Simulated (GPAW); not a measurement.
Computed results, one entry a study.

### 1T-TaSeTe monolayer in an electric field

The cell holds 3 atoms: 1 Te, 1 Ta and 1 Se. Its edges and angles: a = 3.594 Å, b = 3.594 Å, c = 21.481 Å, α = 90.0°, β = 90.0°, γ = 120.0°. Vacuum lies along c.

```xyz
3
Lattice="3.5940 0.0000 0.0000 -1.7970 3.1125 0.0000 0.0000 0.0000 21.4808" Properties=species:S:1:pos:R:3
Te    1.7970    1.0375    9.0000
Ta    0.0000    0.0000   10.8972
Se    0.0000    2.0750   12.4808
```

* method: GPAW, PAW setups; slab in vacuum (and 2 further levels or steps)
* program: GPAW 26.7.0
* settings of one run: mode pw, cutoff 400 eV, PBE, k mesh (9, 9), fermi-dirac smearing, smearing width 0.05 eV, nbands 160, dipole on, probe 6.8 Å, vac 9 Å
* cost: 10 runs, 21 min in all on 1 thread of Arm Neoverse V1, shared host (the runs of this entry)
* notes: The relaxation of atoms and cell ran in a fully periodic cell without the dipole layer, so the atoms of this polar layer felt a small spurious field. The cell holds an odd number of electrons, so without spin polarisation it must come out metallic and without a moment, whatever its true state. The layer’s cell and atoms come from the relaxation; spin-orbit coupling and temperature are left out.
* work function, upper and lower face: 4.697 and 4.289 eV
* dipole along the normal: -0.0255 e Å
* induced dipole per field: 0.364 e Å per V/Å
* out-of-plane polarisability per area, α/(ε0 A): 5.88 Å

The field induces 0.364 e Å per V/Å, a polarisable thickness α/(ε0 A) of 5.88 Å beside 3.48 Å between the outermost nuclei. A perfect conductor would give the distance between its two image planes; a dielectric of thickness t gives t(1 - 1/ε). The two faces differ by 0.41 eV, the step that the slab's dipole makes (e p/(ε0 A) gives 0.41 eV), so the dipole layer is needed.

[Logs are printed without paths, hosts, clocks, repeated set-up lines and the standing remarks that a program may print on its own settings, such as how far it seeks lower states.]

[Hosts, paths, dates, database ids (printed as entryN), source tags and the programs' standing remarks are cut or masked in the printed files.]
